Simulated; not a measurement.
KCr16 (K/Cr(110)): density of states against energy.

Computed with an electronic-structure code: plane-wave DFT, PBEsol, built-in PAW. Settings: cutoff 420 eV, 7×7×1 k-mesh, Fermi-Dirac occupations, smearing width 0.1 eV, metal Cr, face 110, adsorbate K, site top, 4 layers, coverage 0.25 ML, cell 2x2. This run has no spin polarisation, although Cr can carry a moment. Values taken over the cell's volume include its vacuum. The program's warnings: xc potential rough in thin density. The main runs have no spin polarisation; a magnetic state could lie lower and would change these results.

The density of states has structure finer than the step of the table below, so its rows give means over 0.25 eV, whole bins alone (the curve runs from -8 to 1.05 eV). Peaks (eV: height): -2.230: 46.9, -1.920: 38.3, -1.860: 42.2, -1.650: 38.9, -1.320: 36.7, 0.870: 41.0, 1.020: 44.3.

Density of states against energy, zero at the Fermi level; means over each step:

```csv
energy (eV),density of states (states/eV a cell)
-7.75,0
-7.50,0.0667
-7.25,0.861
-7.00,0.908
-6.75,0.920
-6.50,0.962
-6.25,1.07
-6.00,1.63
-5.75,1.95
-5.50,2.02
-5.25,2.99
-5.00,2.40
-4.75,2.93
-4.50,5.77
-4.25,10.1
-4.00,15.0
-3.75,15.0
-3.50,18.0
-3.25,19.2
-3.00,18.4
-2.75,15.8
-2.50,16.7
-2.25,30.6
-2.00,26.7
-1.75,30.2
-1.50,28.1
-1.25,28.2
-1.00,26.3
-0.75,22.1
-0.50,15.1
-0.25,16.0
0.00,18.7
0.25,22.6
0.50,30.4
0.75,34.8
```

Q: Read off the main features.

An odd count of 233 valence electrons without spin polarisation leaves states at the Fermi level. Distinct peaks of the density of states stand at -2.23, -1.86, -1.65, 0.87 and 1.02 eV; the one at -2.23 eV is strongest.

Measured cost of this study's runs, whether or not they are used above (cutoff 420 eV), all on 4 threads of Arm Neoverse V1, shared host:

| run | level | formula | atoms | k-mesh | wall time |
| --- | --- | --- | --- | --- | --- |
| relaxation of atoms | PBEsol | Cr | 4 | 13×13×1 | 31 s |
| relaxation of atoms and DOS | PBEsol | KCr16 | 17 | 7×7×1 | 8.4 min |
| SCF | PBEsol | KCr16 | 17 | 7×7×1 | 1.8 min |
| SCF | PBEsol | Cr | 16 | 7×7×1 | 95 s |
| SCF | PBEsol, spin-polarised | K | 1 | 7×7×1 | 15 s |
| relaxation of atoms and DOS (altered settings) | PBEsol | KCr16 | 17 | 7×7×1 | 8 min |
| relaxation of atoms (altered settings) | PBEsol | Cr | 4 | 13×13×1 | 33 s |

[Logs are printed without paths, hosts, clocks, repeated set-up lines and the standing remarks that a program may print on its own settings, such as how far it seeks lower states.]

[Hosts, paths, dates, database ids (printed as entryN), source tags and the programs' standing remarks are cut or masked in the printed files.]

[Maps of the electrostatic potential energy from the program leave out the sawtooth potential of an applied field or a dipole correction, so their vacuum need not be flat; planar profiles and work functions include it.]
